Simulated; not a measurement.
Computed results, one entry a study.

**YBPt2Rh, from a guessed structure to a relaxed one**

It takes space group P4mm (No. 99, tetragonal). Conventional cell: a = 4.024 Å, b = 4.024 Å, c = 4.837 Å, α = 90.00°, β = 90.00°, γ = 90.00°. Nearest to Pt lie 2 B at 2.18 Å and 2 Rh at 2.82 Å and 4 Pt at 2.85 Å and 4 Y at 3.13 to 3.16 Å. Rh has 2 B at 2.02 to 2.82 Å and 4 Pt at 2.82 Å and 4 Y at 2.88 Å nearest. Nearest to Y lie 4 Rh at 2.88 Å and 8 Pt at 3.13 to 3.16 Å and 4 B at 3.26 Å. Nearest to B lie 2 Rh at 2.02 to 2.82 Å and 4 Pt at 2.18 Å and 4 Y at 3.26 Å. Farther neighbours are not listed.

| Quantity | Value |
| --- | --- |
| method | DFT, PBE, plane-wave PAW, files of the set soft_1, scalar-relativistic, no spin, cell and ions relaxed at zero pressure; PAW set soft_1 (and 1 further level or step) |
| program | unnamed code |
| settings of one run | cutoff 420 eV, 7×7×6 k-mesh, Fermi-Dirac occupations, smearing width 0.05 eV, PAW set soft 1 |
| cost | 2 runs, 23 s in all on 4 threads of Intel Xeon Platinum 8488C (Sapphire Rapids), shared host (the runs of this entry) |
| notes | Bands cross the Fermi level, so it is a metal or semimetal at this level. The electron count is odd, which forces that without spin polarisation or a larger cell. Spin-orbit coupling is left out, which can matter for elements this heavy. The runs have no spin, and magnetism wasn’t tested. |
| space group, relaxed | P4mm |
| conventional cell | a = 4.024, b = 4.024, c = 4.837 Å; α = 90.0°, β = 90.0°, γ = 90.0° |
| volume per atom | 15.67 Å³ (guess 14.56) |

YBPt2Rh relaxes to P4mm with a = 4.024, b = 4.024 and c = 4.837 Å. The guessed volume was 7 % too small.

[Hosts, paths, dates, database ids (printed as entryN), source tags and the programs' standing remarks are cut or masked in the printed files.]
